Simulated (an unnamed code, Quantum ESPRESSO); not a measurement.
# Mode couplings of HfSc in the Bh ordering in a second program, part 2 of 3

Each step names its level of theory.

So far. Step 2 (Relaxing tightly for phonons): The largest force is now zero by symmetry and the largest stress component 0.0033 GPa. Step 3 (Second program, ground state): With these potentials, mesh and smearing the cell is at 0.11 GPa. The relaxed cell has a = 3.198, c = 5.024 Å (conventional setting).

The structure was built from a prototype and need not be the compound's stable phase.

### Step 4. Phonons and couplings with ph.x: Fermi–Dirac smearing of 0.1 eV

Level of this step: DFT PBEsol, scalar-relativistic, plane waves, GBRV ultrasoft pseudopotentials (Quantum ESPRESSO).

ph.x gives each mode's frequency and linewidth; λ of a mode follows from Gaussian double-delta sums over the k mesh, here at four widths.

The input, ph.in:

```
phonons and couplings
&INPUTPH
  prefix          = 'x'
  outdir          = './tmp'
  tr2_ph          = 1.0d-15
  fildyn          = 'x.dyn'
  fildvscf        = 'dvscf'
  ldisp           = .true.
  nq1             = 2
  nq2             = 2
  nq3             = 2
  electron_phonon = 'simple'
  el_ph_ngauss    = 0
  el_ph_sigma     = 0.00734986
  el_ph_nsigma    = 4
  alpha_mix(1)    = 0.5
  amass(1)        = 178.49
  amass(2)        = 44.9559
/
```

Started as:

```bash
$ OMP_NUM_THREADS=1 mpirun -n 4 ph.x -nk 4 -in ph.in > ph.x.log
```

Log:

```text
[banner, memory and clock lines left out]
Program PHONON v.7.5

     ./tmp/x.save/

     IMPORTANT: XC functional enforced from input :
     Exchange-correlation= PBESOL
                           (   1   4  10   8   0   0   0)
     Any further DFT definition will be discarded
     Please, verify this is what you really want

     G-vector sticks info

     Check: negative core charge=   -0.000005

     negative rho (up, down):  1.139E-01 0.000E+00
     Reading collected, re-writing distributed wavefunctions in ./tmp/

     Dynamical matrices for ( 2, 2, 2)  uniform grid of q-points
     (   4 q-points):
       N         xq(1)         xq(2)         xq(3)
       1   0.000000000   0.000000000   0.000000000
       2   0.000000000   0.000000000  -0.318274657
       3  -0.000000517  -0.577350269   0.000000000
       4  -0.000000517  -0.577350269  -0.318274657

     Number and degeneracy of irreps per q-point
       N         xq(1)         xq(2)         xq(3)   N irreps
Eigenvectors exchange needed    1    3
Eigenvectors exchange needed    3    4
       1   0.000000000   0.000000000   0.000000000       4
        2   2   1   1
       2   0.000000000   0.000000000  -0.318274657       4
        1   1   2   2
       3  -0.000000517  -0.577350269   0.000000000       6
     No degeneracy
       4  -0.000000517  -0.577350269  -0.318274657       6
     No degeneracy

     Saving dvscf to file. Distribute only q points, not irreducible representations.

     Calculation of q =    0.0000000   0.0000000   0.0000000

     phonons and couplings

     bravais-lattice index     =            0
     lattice parameter (alat)  =       6.0430  a.u.
     unit-cell volume          =     300.2374 (a.u.)^3
     number of atoms/cell      =            2
     number of atomic types    =            2
     kinetic-energy cut-off    =      45.0000  Ry
     charge density cut-off    =     360.0000  Ry
     convergence threshold     =      1.0E-15
     beta                      =       0.5000
     number of iterations used =            4
     Exchange-correlation= PBESOL
                           (   1   4  10   8   0   0   0)

     celldm(1)=    6.04304  celldm(2)=    0.00000  celldm(3)=    0.00000
     celldm(4)=    0.00000  celldm(5)=    0.00000  celldm(6)=    0.00000

     crystal axes: (cart. coord. in units of alat)
               a(1) = (  1.0000 -0.0000  0.0000 )
               a(2) = ( -0.5000  0.8660  0.0000 )
               a(3) = (  0.0000  0.0000  1.5710 )

     reciprocal axes: (cart. coord. in units 2 pi/alat)
               b(1) = (  1.0000  0.5773 -0.0000 )
               b(2) = (  0.0000  1.1547 -0.0000 )
               b(3) = ( -0.0000 -0.0000  0.6365 )

     Atoms inside the unit cell:

     Cartesian axes

     site n.  atom      mass           positions (alat units)
        1  Hf    178.4900   tau(    1) = (    0.00000    0.57735    0.39274  )
        2  Sc     44.9559   tau(    2) = (    0.50000    0.28867    1.17823  )

     Computing dynamical matrix for
                    q = (   0.0000000   0.0000000   0.0000000 )

      7 Sym.Ops. (with q -> -q+G )

     G cutoff =  333.0072  (  34689 G-vectors)     FFT grid: ( 40, 40, 60)
     G cutoff =  166.5036  (  12227 G-vectors)  smooth grid: ( 25, 25, 48)

     number of k points=    36  Fermi-Dirac smearing, width (Ry)=  0.0073

     PseudoPot. # 1 for Hf read from file:
     ./pseudo/Hf.upf
     Pseudo is Ultrasoft + core correction, Zval = 12.0
     Using radial grid of  921 points,  8 beta functions with:
                l(1) =   0
                l(2) =   0
                l(3) =   0
                l(4) =   1
                l(5) =   1
                l(6) =   2
                l(7) =   2
                l(8) =   3
     Q(r) pseudized with  6 coefficients,  rinner =    1.200   1.200   1.200
                                                       1.200   1.200   1.200
                                                       1.200

     PseudoPot. # 2 for Sc read from file:
     ./pseudo/Sc.upf
     Pseudo is Ultrasoft + core correction, Zval = 11.0
     Using radial grid of  849 points,  6 beta functions with:
                l(1) =   0
                l(2) =   0
                l(3) =   1
                l(4) =   1
                l(5) =   2
                l(6) =   2
     Q(r) pseudized with  6 coefficients,  rinner =    1.200   1.200   1.200
                                                       1.200   1.200

     Mode symmetry, C_3h (-6)   point group:

     Atomic displacements:
     There are    4 irreducible representations

     Representation     1      2 modes -  To be done

     Representation     2      2 modes -  To be done

     Representation     3      1 modes -  To be done

     Representation     4      1 modes -  To be done

     Alpha used in Ewald sum =   2.8000

     negative rho (up, down):  1.139E-01 0.000E+00

     Representation #   1 modes #   1   2

     Self-consistent Calculation

     Pert. #  1: Fermi energy shift (Ry) =     2.3130E-18     0.0000E+00
     Pert. #  2: Fermi energy shift (Ry) =    -2.3130E-18     1.2539E-37

      thresh= 1.000E-02 alpha_mix =  0.500 |ddv_scf|^2 =  1.659E-06

     Pert. #  1: Fermi energy shift (Ry) =    -1.4456E-19    -1.4694E-39
     Pert. #  2: Fermi energy shift (Ry) =    -5.7824E-19     1.2245E-39

      thresh= 1.288E-04 alpha_mix =  0.500 |ddv_scf|^2 =  1.497E-08

     Pert. #  1: Fermi energy shift (Ry) =     1.4456E-19    -3.0612E-40
     Pert. #  2: Fermi energy shift (Ry) =    -5.7824E-19    -1.8367E-40

      thresh= 1.224E-05 alpha_mix =  0.500 |ddv_scf|^2 =  8.375E-10

     Pert. #  1: Fermi energy shift (Ry) =     0.0000E+00     2.2959E-41
     Pert. #  2: Fermi energy shift (Ry) =    -7.2280E-19    -1.9132E-41

      thresh= 2.894E-06 alpha_mix =  0.500 |ddv_scf|^2 =  5.852E-12

     Pert. #  1: Fermi energy shift (Ry) =    -1.4456E-19     0.0000E+00
     Pert. #  2: Fermi energy shift (Ry) =    -1.0119E-18     3.8265E-42

      thresh= 2.419E-07 alpha_mix =  0.500 |ddv_scf|^2 =  3.691E-13

     Pert. #  1: Fermi energy shift (Ry) =    -1.4456E-19    -2.8699E-42
     Pert. #  2: Fermi energy shift (Ry) =    -5.7824E-19     9.5662E-43

      thresh= 6.075E-08 alpha_mix =  0.500 |ddv_scf|^2 =  2.890E-15

     Pert. #  1: Fermi energy shift (Ry) =     0.0000E+00    -9.5662E-43
     Pert. #  2: Fermi energy shift (Ry) =    -5.7824E-19    -2.8699E-42

      thresh= 5.375E-09 alpha_mix =  0.500 |ddv_scf|^2 =  4.963E-16

     End of self-consistent calculation

     Convergence has been achieved

     Representation #   2 modes #   3   4

     Self-consistent Calculation

     Pert. #  1: Fermi energy shift (Ry) =    -4.5175E-20    -4.7020E-38
[...]
atomic species   valence    mass     pseudopotential
     Hf               12.00   178.49000     Hf( 1.00)
     Sc               11.00    44.95590     Sc( 1.00)

      6 Sym. Ops. (no inversion) found

   Cartesian axes

     site n.     atom                  positions (alat units)
         1        Hf     tau(   1) = (   0.0000005   0.5773503   0.3927425  )
         2        Sc     tau(   2) = (   0.5000003   0.2886747   1.1782276  )

     number of k points=   204  Fermi-Dirac smearing, width (Ry)=  0.0073

     Number of k-points >= 100: set verbosity='high' to print them.

     Dense  grid:    34689 G-vectors     FFT dimensions: (  40,  40,  60)

     Smooth grid:    12227 G-vectors     FFT dimensions: (  25,  25,  48)

     Check: negative core charge=   -0.000005

     The potential is recalculated from file :
     ./tmp/_ph0/x.q_4/x.save/charge-density

     negative rho (up, down):  1.139E-01 0.000E+00
     Starting wfcs are   26 atomic wfcs

     Band Structure Calculation
     Davidson diagonalization with overlap

     ethr =  4.35E-11,  avg # of iterations = 13.8

     End of band structure calculation

     Number of k-points >= 100: set verbosity='high' to print the bands.

     the Fermi energy is    12.3932 ev

     Writing config to output data dir ./tmp/_ph0/x.q_4/x.save/ :
     XML data file

     phonons and couplings

     bravais-lattice index     =            0
     lattice parameter (alat)  =       6.0430  a.u.
     unit-cell volume          =     300.2374 (a.u.)^3
     number of atoms/cell      =            2
     number of atomic types    =            2
     kinetic-energy cut-off    =      45.0000  Ry
     charge density cut-off    =     360.0000  Ry
     convergence threshold     =      1.0E-15
     beta                      =       0.5000
     number of iterations used =            4
     Exchange-correlation= PBESOL
                           (   1   4  10   8   0   0   0)

     celldm(1)=    6.04304  celldm(2)=    0.00000  celldm(3)=    0.00000
     celldm(4)=    0.00000  celldm(5)=    0.00000  celldm(6)=    0.00000

     crystal axes: (cart. coord. in units of alat)
               a(1) = (  1.0000 -0.0000  0.0000 )
               a(2) = ( -0.5000  0.8660  0.0000 )
               a(3) = (  0.0000  0.0000  1.5710 )

     reciprocal axes: (cart. coord. in units 2 pi/alat)
               b(1) = (  1.0000  0.5773 -0.0000 )
               b(2) = (  0.0000  1.1547 -0.0000 )
               b(3) = ( -0.0000 -0.0000  0.6365 )

     Atoms inside the unit cell:

     Cartesian axes

     site n.  atom      mass           positions (alat units)
        1  Hf    178.4900   tau(    1) = (    0.00000    0.57735    0.39274  )
        2  Sc     44.9559   tau(    2) = (    0.50000    0.28867    1.17823  )

     Computing dynamical matrix for
                    q = (  -0.0000005  -0.5773503  -0.3182747 )

      3 Sym.Ops. (with q -> -q+G )

     G cutoff =  333.0072  (  34689 G-vectors)     FFT grid: ( 40, 40, 60)
     G cutoff =  166.5036  (  12227 G-vectors)  smooth grid: ( 25, 25, 48)

     number of k points=   204  Fermi-Dirac smearing, width (Ry)=  0.0073

     PseudoPot. # 1 for Hf read from file:
     ./pseudo/Hf.upf
     Pseudo is Ultrasoft + core correction, Zval = 12.0
     Using radial grid of  921 points,  8 beta functions with:
[...]
l(7) =   2
                l(8) =   3
     Q(r) pseudized with  6 coefficients,  rinner =    1.200   1.200   1.200
                                                       1.200   1.200   1.200
                                                       1.200

     PseudoPot. # 2 for Sc read from file:
     ./pseudo/Sc.upf
     Pseudo is Ultrasoft + core correction, Zval = 11.0
     Using radial grid of  849 points,  6 beta functions with:
                l(1) =   0
                l(2) =   0
                l(3) =   1
                l(4) =   1
                l(5) =   2
                l(6) =   2
     Q(r) pseudized with  6 coefficients,  rinner =    1.200   1.200   1.200
                                                       1.200   1.200

     Atomic displacements:
     There are    6 irreducible representations

     Representation     1      1 modes -  To be done

     Representation     2      1 modes -  To be done

     Representation     3      1 modes -  To be done

     Representation     4      1 modes -  To be done

     Representation     5      1 modes -  To be done

     Representation     6      1 modes -  To be done

     Alpha used in Ewald sum =   2.8000

     negative rho (up, down):  1.139E-01 0.000E+00

     Representation #   1 mode #   1

     Self-consistent Calculation

[...]
End of self-consistent calculation

     Convergence has been achieved

     Representation #   2 mode #   2

     Self-consistent Calculation

[...]
End of self-consistent calculation

     Convergence has been achieved

     Representation #   3 mode #   3

     Self-consistent Calculation

[...]
End of self-consistent calculation

     Convergence has been achieved

     Representation #   4 mode #   4

     Self-consistent Calculation

[...]
End of self-consistent calculation

     Convergence has been achieved

     Representation #   5 mode #   5

     Self-consistent Calculation

[...]
End of self-consistent calculation

     Convergence has been achieved

     Representation #   6 mode #   6

     Self-consistent Calculation

[...]
thresh= 5.166E-04 alpha_mix =  0.500 |ddv_scf|^2 =  1.821E-07

      thresh= 4.267E-05 alpha_mix =  0.500 |ddv_scf|^2 =  4.304E-09

      thresh= 6.560E-06 alpha_mix =  0.500 |ddv_scf|^2 =  2.049E-10

      thresh= 1.432E-06 alpha_mix =  0.500 |ddv_scf|^2 =  1.722E-12

      thresh= 1.312E-07 alpha_mix =  0.500 |ddv_scf|^2 =  1.007E-13

      thresh= 3.174E-08 alpha_mix =  0.500 |ddv_scf|^2 =  9.261E-15

      thresh= 9.623E-09 alpha_mix =  0.500 |ddv_scf|^2 =  1.201E-15

      thresh= 3.466E-09 alpha_mix =  0.500 |ddv_scf|^2 =  3.267E-16

     End of self-consistent calculation

     Convergence has been achieved

     Number of q in the star =    3
     List of q in the star:
          1  -0.000000517  -0.577350269  -0.318274657
          2  -0.499999742   0.288675582  -0.318274657
          3   0.500000258   0.288674687  -0.318274657

     Diagonalizing the dynamical matrix

     q = (   -0.000000517  -0.577350269  -0.318274657 )

 **************************************************************************
     freq (    1) =       2.171733 [THz] =      72.441212 [cm-1]
     freq (    2) =       3.070541 [THz] =     102.422219 [cm-1]
     freq (    3) =       3.188211 [THz] =     106.347287 [cm-1]
     freq (    4) =       5.217038 [THz] =     174.021655 [cm-1]
     freq (    5) =       6.390563 [THz] =     213.166224 [cm-1]
     freq (    6) =       6.700489 [THz] =     223.504239 [cm-1]
 **************************************************************************

     Gaussian Broadening:   0.007 Ry, ngauss=   0
     DOS = 17.386806 states/spin/Ry/Unit Cell at Ef= 12.398955 eV
     double delta at Ef =425.443229
[...]
Gaussian Broadening:   0.015 Ry, ngauss=   0
     DOS = 16.806948 states/spin/Ry/Unit Cell at Ef= 12.388690 eV
     double delta at Ef =434.190438
[...]
Gaussian Broadening:   0.022 Ry, ngauss=   0
     DOS = 17.016518 states/spin/Ry/Unit Cell at Ef= 12.395881 eV
     double delta at Ef =490.901101
[...]
lambda(    5)=  0.0346   gamma=   22.97 GHz
     lambda(    6)=  0.0985   gamma=   71.88 GHz

     Gaussian Broadening:   0.029 Ry, ngauss=   0
     DOS = 16.746998 states/spin/Ry/Unit Cell at Ef= 12.408718 eV
     double delta at Ef =498.636852
     lambda(    1)=  0.4388   gamma=   33.10 GHz
     lambda(    2)=  0.0758   gamma=   11.43 GHz
     lambda(    3)=  0.0428   gamma=    6.95 GHz
     lambda(    4)=  0.0310   gamma=   13.48 GHz
     lambda(    5)=  0.0378   gamma=   24.67 GHz
     lambda(    6)=  0.0826   gamma=   59.29 GHz
```

Numbers from this step:

```yaml
highest_frequency_solved_or_plainly_interpolated: 226.9 cm⁻¹
omega_log_against_width: 13.75, 13.15, 12.88, 12.8 meV, at widths 0.1 to 0.4 eV
```

As ph.x prints them, no sum rule imposed; at the zone centre the sum is no linewidth. Double-delta sums:

```csv
q1,q2,q3,star,mode,omega (meV),"lambda_q, sigma 0.1 eV","lambda_q, sigma 0.2 eV","lambda_q, sigma 0.3 eV","lambda_q, sigma 0.4 eV",half width at sigma 0.2 (meV)
0,0,0,1,1,0.4053,0,0,0,0,1.65e-4
0,0,0,1,2,0.6911,0,0,0,0,4.14e-5
0,0,0,1,3,0.6911,0,0,0,0,4.14e-5
0,0,0,1,4,14.75,0.4145,0.2019,0.1338,0.1086,0.1704
0,0,0,1,5,14.75,0.4145,0.2019,0.1338,0.1086,0.1704
0,0,0,1,6,21.43,0.0197,0.1114,0.1478,0.1491,0.1986
0,0,0.5,1,1,7.19,0.0097,0.0152,0.0196,0.0276,0.00306
0,0,0.5,1,2,7.19,0.0097,0.0152,0.0196,0.0276,0.00306
0,0,0.5,1,3,11.82,0.7559,0.2773,0.1623,0.1235,0.1503
0,0,0.5,1,4,14.24,0.0061,0.0222,0.0256,0.0268,0.01749
0,0,0.5,1,5,14.24,0.0061,0.0222,0.0256,0.0268,0.01749
0,0,0.5,1,6,23.62,0.4504,0.197,0.1123,0.0797,0.4266
0,0.5,0,3,1,10.43,0.2081,0.1034,0.0934,0.0946,0.04363
0,0.5,0,3,2,10.65,0.216,0.1903,0.1886,0.1879,0.08379
0,0.5,0,3,3,11,0.63,0.3872,0.3868,0.348,0.1818
0,0.5,0,3,4,21.66,0.1534,0.1242,0.1129,0.1026,0.2261
0,0.5,0,3,5,22.65,0.1332,0.0669,0.0546,0.0501,0.1333
0,0.5,0,3,6,28.13,0.0977,0.0792,0.0872,0.0849,0.2434
0,0.5,0.5,3,1,8.982,0.2074,0.4255,0.463,0.4388,0.1332
0,0.5,0.5,3,2,12.7,0.0549,0.0593,0.0658,0.0758,0.0371
0,0.5,0.5,3,3,13.19,0.0161,0.0241,0.0358,0.0428,0.01625
0,0.5,0.5,3,4,21.58,0.022,0.0204,0.027,0.031,0.03677
0,0.5,0.5,3,5,26.43,0.0123,0.0266,0.0346,0.0378,0.07196
0,0.5,0.5,3,6,27.71,0.1183,0.1168,0.0985,0.0826,0.3481
```

Mean over the q mesh without its centre; few wavevectors enter, so none of the widths can be taken as converged. The coupling constant λ, lambda by Gaussian width:

```csv
Gaussian width (eV),"coupling constant λ, lambda"
0.100,0.978
0.200,0.774
0.300,0.758
0.400,0.720
```

λ runs from 0.978 at 0.1 eV to 0.720 at 0.4 eV.

(Part 2 of 3 ends here.)

[Logs are printed without paths, hosts, clocks, repeated set-up lines and the standing remarks that a program may print on its own settings, such as how far it seeks lower states.]

[Hosts, paths, dates, database ids (printed as entryN), source tags and the programs' standing remarks are cut or masked in the printed files.]
